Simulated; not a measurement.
# RbPt (built on the sites of a database entry of LiPt): from the cell to its phonons

Task: relax RbPt (built on the sites of a database entry of LiPt), then find its harmonic phonons.

Calculated with an electronic-structure code; DFT PBEsol, scalar-relativistic, plane waves, PAW.

The structure was built from a prototype and need not be the compound's stable phase.

### 1. Starting point

It takes space group P-6m2 (No. 187, hexagonal). The conventional cell has a = 3.608 Å, b = 3.608 Å, c = 5.590 Å, α = 90.00°, β = 90.00°, γ = 120.00°. Nearest to Rb lie 6 Pt at 3.49 Å and 6 Rb at 3.61 Å. Nearest to Pt lie 6 Rb at 3.49 Å. Farther neighbours are not listed.

Coordinates:

```cif
data_structure
_symmetry_space_group_name_H-M 'P 1'
_symmetry_Int_Tables_number 1
_cell_length_a 3.6082
_cell_length_b 3.6082
_cell_length_c 5.5895
_cell_angle_alpha 90.000
_cell_angle_beta 90.000
_cell_angle_gamma 120.000
_cell_volume 63.02
loop_
_atom_site_label
_atom_site_type_symbol
_atom_site_fract_x
_atom_site_fract_y
_atom_site_fract_z
_atom_site_occupancy
Rb1 Rb 0.00000 0.00000 0.50000 1
Pt2 Pt 0.66667 0.33333 0.00000 1
```

### 2. Bringing the structure to rest

Harmonic phonons are second derivatives at a point where the forces vanish, and they are wanted at zero stress, so atoms and cell are relaxed first.

Contents of input.yaml:

```yaml
crystal:
  lattice:
    - [3.6082, 0.0, 0.0]
    - [-1.8041, 3.12479, 0.0]
    - [0.0, 0.0, 5.58954]
  atoms:
    - { symbol: Rb, position: [0.0, 0.0, 0.5] }
    - { symbol: Pt, position: [0.6666666667, 0.3333333333, 0.0] }
kpoints:
  mp_grid: { grid: [15, 15, 8] }
hamiltonian:
  xc: pbesol
scf:
  occupations: { method: gaussian, width: 0.1 }
output:
  forces: true
  stress: true
  eigenvalues: true
relax:
  adjacent_minimum: "off"
  f_tol: 0.005
  max_steps: 80
  cell: { stress_tol: 0.05 }
```

On the command line:

```
$ dft run input.yaml --threads 8 --pin off --max-ram 14336MiB --backend cpu --events-out ev --progress --plain --runs-dir out
```

Numbers of over 12 decimals in the logs are rounded to 6 here.

What it wrote:

```text
Engine: dft, x86_64-unknown-linux-gnu
Pseudopotentials: kind: paw
Pseudopotential: Rb, paw, valence charge 9, recommended cutoff 420 eV (normal), Rb.paw
Pseudopotential: Pt, paw, valence charge 18, recommended cutoff 420 eV (normal), Pt.paw
Functional definition: PBEsol
  exchange = pbesol_x
  correlation = pbesol_c
Crystal: 2 atoms, lattice volume = 63.021 Å³
Basis set: ecut = 420 eV, 1219 PW (Γ), exchange–correlation on 50×50×80 points (8 copies of the dense FFT grid, shifted against one another)
Bands: 18, of which v1, the nominal top of the filled ones, is band 14 counted from 1 (13 counted from 0)
Symmetry: 12 space group operations
Space group: P-6m2 (ITA 187), of the structure as read, at distance tolerance 4.0e-5 Å
k-points: 135 of 1800 (time reversal used)
Non-local potential: Rb, projectors of the file, l = 0: 3, l = 1: 2, l = 2: 2
Non-local potential: Pt, projectors of the file, l = 0: 3, l = 1: 2, l = 2: 2, l = 3: 1
PAW form: soft (Blöchl's): semilocal exchange-correlation on the pseudo side does not see the compensation charge
PAW frozen core: Rb, regenerated for the run's functional, and the local potential with it (the file was generated under x = pbe(κ = 0.804, μ = 0.219515), c = pbe(β = 0.066725))
PAW frozen core: Pt, regenerated for the run's functional, and the local potential with it (the file was generated under x = pbe(κ = 0.804, μ = 0.219515), c = pbe(β = 0.066725))
PAW one-centre angular grid: Rb, 110 points (default); XC on 64 Gauss nodes
PAW one-centre angular grid: Pt, 590 points (default); XC on 64 Gauss nodes
Initial density: superposition of atomic densities (neutral atoms: chi_scale 0, normalization atom), corrected by the library's trained network
Initial wavefunctions: pseudopotential atomic-orbital guess
Functional: x = pbesol(κ = 0.804, μ = 0.123457), c = pbesol(β = 0.046)
SCF iter   1: F=—  HF=-15599.063471 eV  |F-HF|=—  |Δ(HF+E_count)|=         —  Δρ=3.70e-3  dr2=9.15e-3  ethr=1.77e-3  ⟨swp⟩=6.3  Hψ=13462  notcnv=0
preconditioner: auto → Kerker (q_TF=auto, 2.369 Å⁻¹)  [metal: Δε(μ)=0.016 eV  Ē_g=8.765 eV  σ=0.100 eV  W_gap=0.09  n_scr=22 (ndim 8)  ℏωp=19.3 eV  f_vac=0.009  D(μ)=1.68/eV (n_scr^D=8)]
SCF iter   2: F=—  HF=-15599.062657 eV  |F-HF|=—  |Δ(HF+E_count)|=   8.14e-4  Δρ=2.11e-3  dr2=3.32e-3  ethr=3.39e-5  ⟨swp⟩=2.0  Hψ=4546  notcnv=0
SCF iter   3: F=—  HF=-15599.062075 eV  |F-HF|=—  |Δ(HF+E_count)|=   5.81e-4  Δρ=3.89e-4  dr2=6.16e-5  ethr=1.23e-5  ⟨swp⟩=2.0  Hψ=3100  notcnv=0
SCF iter   4: F=—  HF=-15599.062068 eV  |F-HF|=—  |Δ(HF+E_count)|=   7.30e-6  Δρ=1.28e-4  dr2=1.97e-5  ethr=2.28e-7  ⟨swp⟩=2.0  Hψ=4087  notcnv=0
SCF iter   5: F=—  HF=-15599.062068 eV  |F-HF|=—  |Δ(HF+E_count)|=   1.76e-7  Δρ=5.45e-5  dr2=4.54e-6  ethr=7.30e-8  ⟨swp⟩=1.0  Hψ=2387  notcnv=0
SCF iter   6: F=—  HF=-15599.062068 eV  |F-HF|=—  |Δ(HF+E_count)|=   6.93e-8  Δρ=2.38e-5  dr2=1.15e-6  ethr=1.68e-8  ⟨swp⟩=1.0  Hψ=2388  notcnv=0
SCF iter   7: F=—  HF=-15599.062068 eV  |F-HF|=—  |Δ(HF+E_count)|=   2.15e-7  Δρ=9.79e-6  dr2=1.71e-7  ethr=4.24e-9  ⟨swp⟩=1.3  Hψ=2435  notcnv=0
SCF iter   8: F=-15599.062068 eV  HF=-15599.062068 eV  |F-HF|=1.29e-10  |Δ(HF+E_count)|=   3.86e-8  Δρ=1.68e-6  dr2=1.80e-9  ethr=3.70e-10  ⟨swp⟩=6.0  Hψ=8843  notcnv=0
SCF 1 converged in 8 iterations: F = -15599.062068 eV  dr2 = 1.80e-9
  greatest PAW one-centre occupation: 1.000 electrons in one spin orbital (limit 2), on the Pt atom at site 1 (counted from 0), in its partial waves of l = 0
relax step   1: F+E_penalty+E_count = -15599.06206759 eV  Δ(F+E_penalty+E_count) = +0.000e0 eV  max|allowed force component| = 9.252e-18 eV/Å  Δτ_max = 0.0000 Å  P = -6.829 GPa  Ω = 63.021 Å³  (8 SCF iters, dr2 threshold 1.00e-7 eV, accepted)
Crystal: 2 atoms, lattice volume = 54.443 Å³
Basis set: ecut = 420 eV, 1085 PW (Γ), exchange–correlation on 50×50×80 points (8 copies of the dense FFT grid, shifted against one another)
Initial density: handed on by an earlier stage of this run
Initial wavefunctions: those handed on with the density
iter 1 solved again at ethr=1.38e-3 eV; its pass at ethr=3.10e-3 eV (dr2=3.72e-1 eV) is discarded
SCF iter   1: F=—  HF=-15599.478069 eV  |F-HF|=—  |Δ(HF+E_count)|=         —  Δρ=1.84e-2  dr2=3.74e-1  ethr=1.38e-3  ⟨swp⟩=1.0  Hψ=16629  notcnv=0
preconditioner: auto → Kerker (q_TF=auto, 2.427 Å⁻¹)  [metal: Δε(μ)=0.017 eV  Ē_g=9.066 eV  σ=0.100 eV  W_gap=0.10  n_scr=22 (ndim 8)  ℏωp=20.7 eV  f_vac=0.000  D(μ)=1.70/eV (n_scr^D=10)]
SCF iter   2: F=—  HF=-15599.414788 eV  |F-HF|=—  |Δ(HF+E_count)|=   6.33e-2  Δρ=4.97e-3  dr2=2.20e-2  ethr=1.38e-3  ⟨swp⟩=2.0  Hψ=3542  notcnv=0
SCF iter   3: F=—  HF=-15599.411463 eV  |F-HF|=—  |Δ(HF+E_count)|=   3.32e-3  Δρ=2.80e-3  dr2=1.19e-2  ethr=8.13e-5  ⟨swp⟩=1.0  Hψ=2896  notcnv=0
SCF iter   4: F=—  HF=-15599.407518 eV  |F-HF|=—  |Δ(HF+E_count)|=   3.95e-3  Δρ=8.09e-4  dr2=1.51e-3  ethr=4.40e-5  ⟨swp⟩=2.3  Hψ=3299  notcnv=0
SCF iter   5: F=—  HF=-15599.406960 eV  |F-HF|=—  |Δ(HF+E_count)|=   5.58e-4  Δρ=3.50e-4  dr2=7.44e-5  ethr=5.61e-6  ⟨swp⟩=2.2  Hψ=3277  notcnv=0
SCF iter   6: F=—  HF=-15599.406971 eV  |F-HF|=—  |Δ(HF+E_count)|=   1.08e-5  Δρ=1.14e-4  dr2=8.15e-6  ethr=2.76e-7  ⟨swp⟩=2.5  Hψ=3955  notcnv=0
SCF iter   7: F=—  HF=-15599.406972 eV  |F-HF|=—  |Δ(HF+E_count)|=   8.02e-7  Δρ=1.89e-5  dr2=2.33e-7  ethr=3.02e-8  ⟨swp⟩=2.3  Hψ=3564  notcnv=0
SCF iter   8: F=-15599.406972 eV  HF=-15599.406972 eV  |F-HF|=1.21e-8  |Δ(HF+E_count)|=   1.33e-7  Δρ=6.06e-6  dr2=3.03e-8  ethr=7.41e-10  ⟨swp⟩=6.0  Hψ=10530  notcnv=0
SCF 2 converged in 8 iterations: F = -15599.406972 eV  dr2 = 3.03e-8
relax step   2: F+E_penalty+E_count = -15599.40697175 eV  Δ(F+E_penalty+E_count) = -3.449e-1 eV  max|allowed force component| = 4.626e-18 eV/Å  Δτ_max = 0.0000 Å  P = -5.585 GPa  Ω = 54.443 Å³  energy of the carried Pulay correction = +6.899e-4 eV  (8 SCF iters, dr2 threshold 2.00e-7 eV, accepted)
Crystal: 2 atoms, lattice volume = 48.468 Å³
Basis set: ecut = 420 eV, 965 PW (Γ), exchange–correlation on 50×50×80 points (8 copies of the dense FFT grid, shifted against one another)
iter 1 solved again at ethr=1.05e-3 eV; its pass at ethr=3.10e-3 eV (dr2=2.83e-1 eV) is discarded
SCF iter   1: F=—  HF=-15599.691317 eV  |F-HF|=—  |Δ(HF+E_count)|=         —  Δρ=1.73e-2  dr2=2.83e-1  ethr=1.05e-3  ⟨swp⟩=1.0  Hψ=16806  notcnv=0
preconditioner: auto → Kerker (q_TF=auto, 2.475 Å⁻¹)  [metal: Δε(μ)=0.022 eV  Ē_g=9.483 eV  σ=0.100 eV  W_gap=0.12  n_scr=10 (ndim 8)  ℏωp=22.0 eV  f_vac=0.000  D(μ)=1.46/eV (n_scr^D=8)]
SCF iter   2: F=—  HF=-15599.641948 eV  |F-HF|=—  |Δ(HF+E_count)|=   4.94e-2  Δρ=4.82e-3  dr2=1.98e-2  ethr=1.05e-3  ⟨swp⟩=2.0  Hψ=3533  notcnv=0
SCF iter   3: F=—  HF=-15599.638683 eV  |F-HF|=—  |Δ(HF+E_count)|=   3.26e-3  Δρ=2.59e-3  dr2=8.70e-3  ethr=7.34e-5  ⟨swp⟩=1.0  Hψ=2759  notcnv=0
SCF iter   4: F=—  HF=-15599.635966 eV  |F-HF|=—  |Δ(HF+E_count)|=   2.72e-3  Δρ=7.64e-4  dr2=1.07e-3  ethr=3.22e-5  ⟨swp⟩=1.9  Hψ=2755  notcnv=0
SCF iter   5: F=—  HF=-15599.635555 eV  |F-HF|=—  |Δ(HF+E_count)|=   4.11e-4  Δρ=5.21e-4  dr2=1.29e-4  ethr=3.95e-6  ⟨swp⟩=2.1  Hψ=3376  notcnv=0
SCF iter   6: F=—  HF=-15599.635539 eV  |F-HF|=—  |Δ(HF+E_count)|=   1.66e-5  Δρ=1.01e-4  dr2=7.00e-6  ethr=4.77e-7  ⟨swp⟩=2.1  Hψ=4095  notcnv=0
SCF iter   7: F=—  HF=-15599.635539 eV  |F-HF|=—  |Δ(HF+E_count)|=   8.05e-8  Δρ=2.56e-5  dr2=3.81e-7  ethr=2.59e-8  ⟨swp⟩=2.1  Hψ=3304  notcnv=0
SCF iter   8: F=-15599.635539 eV  HF=-15599.635539 eV  |F-HF|=9.84e-9  |Δ(HF+E_count)|=   3.94e-9  Δρ=5.30e-6  dr2=2.01e-8  ethr=7.41e-10  ⟨swp⟩=6.1  Hψ=10873  notcnv=0
SCF 3 converged in 8 iterations: F = -15599.635539 eV  dr2 = 2.01e-8
relax step   3: F+E_penalty+E_count = -15599.63553854 eV  Δ(F+E_penalty+E_count) = -2.286e-1 eV  max|allowed force component| = 1.388e-17 eV/Å  Δτ_max = 0.0000 Å  P = -3.578 GPa  Ω = 48.468 Å³  energy of the carried Pulay correction = +1.253e-3 eV  (8 SCF iters, dr2 threshold 2.00e-7 eV, accepted)
[...]
relax step   4: F+E_penalty+E_count = -15599.76717856 eV  Δ(F+E_penalty+E_count) = -1.316e-1 eV  max|allowed force component| = 4.163e-17 eV/Å  Δτ_max = 0.0000 Å  P = -0.261 GPa  Ω = 43.925 Å³  energy of the carried Pulay correction = +1.738e-3 eV  (8 SCF iters, dr2 threshold 2.00e-7 eV, accepted)
[...]
relax step   5: F+E_penalty+E_count = -15599.77449391 eV  Δ(F+E_penalty+E_count) = -7.315e-3 eV  max|allowed force component| = 3.469e-17 eV/Å  Δτ_max = 0.0000 Å  P = -0.080 GPa  Ω = 43.458 Å³  energy of the carried Pulay correction = +1.805e-3 eV  (7 SCF iters, dr2 threshold 2.00e-7 eV, accepted)
[...]
relax step   6: F+E_penalty+E_count = -15599.77564724 eV  Δ(F+E_penalty+E_count) = -1.153e-3 eV  max|allowed force component| = 3.701e-17 eV/Å  Δτ_max = 0.0000 Å  P = +0.026 GPa  Ω = 43.464 Å³  energy of the carried Pulay correction = +1.799e-3 eV  (5 SCF iters, dr2 threshold 2.00e-7 eV, accepted)
Basis set: ecut = 420 eV, 859 PW (Γ), exchange–correlation on 48×48×80 points (8 copies of the dense FFT grid, shifted against one another)
Initial wavefunctions: pseudopotential atomic-orbital guess (no wavefunctions were taken with the density)
iter 1 solved again at ethr=3.21e-6 eV; its pass at ethr=3.10e-3 eV (dr2=8.66e-4 eV) is discarded
SCF iter   1: F=—  HF=-15599.774129 eV  |F-HF|=—  |Δ(HF+E_count)|=         —  Δρ=4.33e-4  dr2=1.04e-5  ethr=3.21e-6  ⟨swp⟩=3.2  Hψ=19715  notcnv=0
preconditioner: auto → Kerker (q_TF=auto, 2.520 Å⁻¹)  [metal: Δε(μ)=0.008 eV  Ē_g=10.054 eV  σ=0.100 eV  W_gap=0.04  n_scr=10 (ndim 8)  ℏωp=23.2 eV  f_vac=0.000  D(μ)=1.29/eV (n_scr^D=4)]
SCF iter   2: F=—  HF=-15599.774134 eV  |F-HF|=—  |Δ(HF+E_count)|=   5.05e-6  Δρ=2.24e-4  dr2=2.60e-6  ethr=3.87e-8  ⟨swp⟩=2.2  Hψ=4061  notcnv=0
SCF iter   3: F=—  HF=-15599.774134 eV  |F-HF|=—  |Δ(HF+E_count)|=   1.14e-7  Δρ=1.64e-5  dr2=9.87e-8  ethr=9.62e-9  ⟨swp⟩=2.1  Hψ=3980  notcnv=0
SCF iter   4: F=—  HF=-15599.774134 eV  |F-HF|=—  |Δ(HF+E_count)|=   4.48e-9  Δρ=4.72e-6  dr2=1.17e-8  ethr=3.65e-10  ⟨swp⟩=2.6  Hψ=3859  notcnv=0
SCF iter   5: F=—  HF=-15599.774134 eV  |F-HF|=—  |Δ(HF+E_count)|=   1.01e-9  Δρ=1.11e-6  dr2=2.51e-9  ethr=4.33e-11  ⟨swp⟩=2.6  Hψ=3377  notcnv=0
SCF iter   6: F=—  HF=-15599.774134 eV  |F-HF|=—  |Δ(HF+E_count)|=  7.73e-10  Δρ=5.25e-7  dr2=2.18e-10  ethr=9.28e-12  ⟨swp⟩=2.5  Hψ=3530  notcnv=0
SCF iter   7: F=-15599.774134 eV  HF=-15599.774134 eV  |F-HF|=3.64e-12  |Δ(HF+E_count)|=  4.18e-11  Δρ=1.33e-7  dr2=7.33e-12  ethr=1.00e-12  ⟨swp⟩=5.2  Hψ=12056  notcnv=0
SCF 7 converged in 7 iterations: F = -15599.774134 eV  dr2 = 7.33e-12
relax step   7: F+E_penalty+E_count = -15599.77413387 eV  Δ(F+E_penalty+E_count) = +1.513e-3 eV  max|allowed force component| = 3.701e-17 eV/Å  Δτ_max = 0.0000 Å  P = +0.016 GPa  Ω = 43.464 Å³  stress off target by 3.11e-2 GPa  SCF on the basis re-selected at this cell (its energy is not comparable with the rows above)  (7 SCF iters)
basis re-selected at this cell: Δ(F+E_penalty+E_count) = +1.513e-3 eV, ΔP = -0.010 GPa vs the last step (what re-selecting the basis moved, of the pressure what is left beyond the Pulay correction that the steps carried, after the strain that the cell walked since its last selection, with what the two solves' SCF thresholds leave and, on support functions, any second-order correction that the steps lacked; it is no measure of the basis error at this ecutwfc). The dense FFT grid was sized anew with the basis: this SCF ran on 24×24×40 points, the steps before it on 25×25×40, so part of this shift can come from that change (see relax.cell in the input reference). [rest of the remark cut]
SCF converged after 7 iterations
Free energy (F): -15599.774134 eV
Harris-Foulkes:  -15599.774134 eV  (|F-HF|=3.64e-12)
Internal energy: -15599.767681 eV  (E = F + TS)
E sigma→0 (E₀):  -15599.770907 eV
Entropy (-TS):   -0.006453 eV (-3.227 meV/atom)
Fermi energy:    14.003394 eV
--- Per-component energies (eV) ---
  E_band       = -288.543257
  E_kinetic    = 833.978735
  E_local      = -2730.851551  (includes V_loc(G=0)·N_el)
  E_nonlocal   = 379.262771
  E_hartree    = 999.561721
  E_xc         = -390.260981
  E_vxc        = -439.621531  (∫ρ·V_xc dr)
  E_paw        = -11886.240993  (= ΣΔE_a)
  E_vpaw       = -330.435432  (= ΣTr[D̂ρ^β])
  E_aug_tail   = 0.000183  (compensation charges beyond the density's cutoff)
  E_ewald      = -2805.628218
  E_core_change = 0.410652  (= ΣΔE_core)
  E_smearing   = -0.006453  (= −TS)
  E_closure    = 0.000000  (closes the sum)
  Σ components = -15599.774134   (vs F -15599.774134, Δ=0.00e0)
--- Forces (eV/Å), atoms counted from 1 ---
  atom   1  Rb     0.00000000     0.00000000     0.00000000
  atom   2  Pt     0.00000000     0.00000000     0.00000000
  max |Σ_I F_I| component: 2.59e-16 eV/Å
--- Stress (GPa, compression-positive) ---
        0.031126       0.000000      -0.000000
        0.000000       0.031126      -0.000000
       -0.000000      -0.000000      -0.012976
  P = ⅓ Tr σ = 0.0164 GPa (0.164 kbar)
--- Band table (eV; the first three rows and the last of 135) ---
  k-point 0: bands = [... 10 lower, 11.7554, 11.7554, 12.9831, 12.9831, 15.9251, 16.8318, 19.7473, 19.7473]
  k-point 1: bands = [... 10 lower, 11.7523, 11.7523, 12.9833, 12.9833, 15.6525, 16.7127, 19.7729, 19.7729]
  k-point 2: bands = [... 10 lower, 11.7450, 11.7450, 12.9835, 12.9835, 14.8530, 16.5616, 19.8375, 19.8375]
  k-point 134: bands = [... 10 lower, 11.4160, 11.5382, 11.7147, 15.9840, 16.5384, 18.6610, 19.6529, 20.3717]
--- Relaxed structure (6 steps of the walk, 6 accepted, 1 SCFs on fresh bases) ---
  F+E_penalty+E_count = -15599.77413387 eV   max|allowed force component| = 3.701e-17 eV/Å   (the final SCF, on the basis selected at the relaxed cell)
  cell:  # Å, volume = 43.4639 Å³
    - [3.041059, -6.296506737550518e-17, 0]
    - [-1.520530, 2.633635, 0]
    - [0, 0, 5.426850]
  atoms:
    - { symbol: Rb, position: [-2.775557561562892e-17, 0, 0.500000] }
    - { symbol: Pt, position: [0.666667, 0.333333, 0.0] }
```

Run time: 7.3 s. Hardware: 8 threads of Intel Xeon 6975P-C (Granite Rapids), shared host; peak memory 0.62 GiB; 51 s of CPU time.

Relaxation path:

| step | energy less that of the first step (eV) | largest force component (eV/Å) | pressure (GPa) | volume (Å³) |
| --- | --- | --- | --- | --- |
| 1 | 0.0000 | 0.0000 | -6.83 | 63.02 |
| 2 | -0.3449 | 0.0000 | -5.58 | 54.44 |
| 3 | -0.5735 | 0.0000 | -3.58 | 48.47 |
| 4 | -0.7051 | 0.0000 | -0.26 | 43.92 |
| 5 | -0.7124 | 0.0000 | -0.08 | 43.46 |
| 6 | -0.7136 | 0.0000 | 0.03 | 43.46 |
| 7* | -0.7121 | 0.0000 | 0.02 | 43.46 |

Relaxation steps marked * repeat the geometry before them on a plane-wave basis chosen anew for their cell, so energy and pressure can jump there.

Forces are held to the 12 operations that the run works with; a distortion that breaks them can't arise in this run.

| cell as run | before | after | change |
| --- | --- | --- | --- |
| a (Å) | 3.608 | 3.041 | -15.7 % |
| b (Å) | 3.608 | 3.041 | -15.7 % |
| c (Å) | 5.590 | 5.427 | -2.9 % |
| volume (Å³/atom) | 31.51 | 21.73 | -31.0 % |

The relaxed structure:

```
Rb Pt
1.0
     3.04106    0.00000    0.00000
    -1.52053    2.63363    0.00000
     0.00000    0.00000    5.42685
Rb Pt
1 1
Direct
  0.00000 0.00000 0.50000
  0.66667 0.33333 0.00000
```

Numbers from this step:

```
pressure          : 0.01643 GPa
volume per atom   : 21.73 Å³
gap on the k-mesh : 0 eV
```

In this step the volume went from 31.51 to 21.73 Å³/atom.

### 3. Relaxation

The relaxation is repeated from its end on the same settings, as a check that it has come to rest.

Changes to input.yaml since step 2:

```diff
@@ -2,5 +2,5 @@
   lattice:
-    - [3.6082, 0.0, 0.0]
-    - [-1.8041, 3.12479, 0.0]
-    - [0.0, 0.0, 5.58954]
+    - [3.0410594397, 0.0, 0.0]
+    - [-1.5205297199, 2.6336347292, 0.0]
+    - [0.0, 0.0, 5.4268497434]
   atoms:
```

What it wrote:

```text
[...]
Crystal: 2 atoms, lattice volume = 43.464 Å³
Basis set: ecut = 420 eV, 859 PW (Γ), exchange–correlation on 48×48×80 points (8 copies of the dense FFT grid, shifted against one another)
Bands: 18, of which v1, the nominal top of the filled ones, is band 14 counted from 1 (13 counted from 0)
Symmetry: 12 space group operations
[...]
k-points: 135 of 1800 (time reversal used)
[...]
k-point 134: bands = [... 10 lower, 11.4160, 11.5382, 11.7147, 15.9840, 16.5384, 18.6610, 19.6529, 20.3717]
--- Relaxed structure (1 steps of the walk, 1 accepted, 1 SCFs on fresh bases) ---
[...]
cell:  # Å, volume = 43.4639 Å³
    - [3.041059, 2.8867610081157158e-11, 0.0]
    - [-1.520530, 2.633635, 0.0]
    - [0.0, 0.0, 5.4268497434]
  atoms:
    - { symbol: Rb, position: [-2.7755575615628914e-17, 0.0, 0.5] }
    - { symbol: Pt, position: [0.666667, 0.333333, 0.0] }
[key lines of the parts left out:]
SCF converged after 4 iterations
Free energy (F): -15599.774134 eV
Fermi energy:    14.003394 eV
P = ⅓ Tr σ = 0.0164 GPa (0.164 kbar)
```

Wall time 1.7 s (8 threads); peak memory 0.56 GiB.

Little changed from the start: no atom moved by 0.005 Å and no cell edge by 0.1 %.

Numbers from this step:

* pressure: 0.01641 GPa

In this step the volume went from 21.73 to 21.73 Å³/atom.

### 4. Tight relaxation

Phonons need a cell at rest on their own settings, so the relaxation is repeated with tight tolerances on forces and stress on the k mesh and occupations of the first response run.

input.yaml, the sections that differ from step 3:

```yaml
scf:
  occupations: { method: methfessel_paxton, width: 0.2 }
relax:
  adjacent_minimum: "off"
  f_tol: 0.001
  max_steps: 60
  cell: { stress_tol: 0.01 }
# crystal, kpoints, hamiltonian, output: as in step 3
```

What it wrote:

```text
[...]
Crystal: 2 atoms, lattice volume = 43.464 Å³
Basis set: ecut = 420 eV, 859 PW (Γ), exchange–correlation on 48×48×80 points (8 copies of the dense FFT grid, shifted against one another)
Bands: 18, of which v1, the nominal top of the filled ones, is band 14 counted from 1 (13 counted from 0)
Symmetry: 12 space group operations
[...]
k-points: 135 of 1800 (time reversal used)
[...]
k-point 134: bands = [... 10 lower, 11.4124, 11.5349, 11.7112, 15.9784, 16.5352, 18.6569, 19.6492, 20.3659]
--- Relaxed structure (2 steps of the walk, 2 accepted, 1 SCFs on fresh bases) ---
[...]
cell:  # Å, volume = 43.4709 Å³
    - [3.041516, 2.8871942860192792e-11, 0.0]
    - [-1.520758, 2.634030, 0.0]
    - [0.0, 0.0, 5.426102]
  atoms:
    - { symbol: Rb, position: [-2.7755575615628914e-17, 0, 0.500000] }
    - { symbol: Pt, position: [0.666667, 0.333333, 0.0] }
[key lines of the parts left out:]
SCF converged after 8 iterations
Free energy (F): -15599.772865 eV
Fermi energy:    13.993795 eV
P = ⅓ Tr σ = 0.0017 GPa (0.017 kbar)
```

Wall time 2.5 s (8 threads); peak memory 0.56 GiB.

Little changed from the start: no atom moved by 0.005 Å and no cell edge by 0.1 %.

Numbers from this step:

| Quantity | Value |
| --- | --- |
| pressure | 0.001658 GPa |
| volume per atom | 21.74 Å³ |

The forces vanish by symmetry and the pressure is 0.002 GPa, within the tolerances set. The cell now holds 21.74 Å³/atom.

(Part 1 of 2 ends here.)

[Logs are printed without paths, hosts, clocks, repeated set-up lines and the standing remarks that a program may print on its own settings, such as how far it seeks lower states.]

[Hosts, paths, dates, database ids (printed as entryN), source tags and the programs' standing remarks are cut or masked in the printed files.]
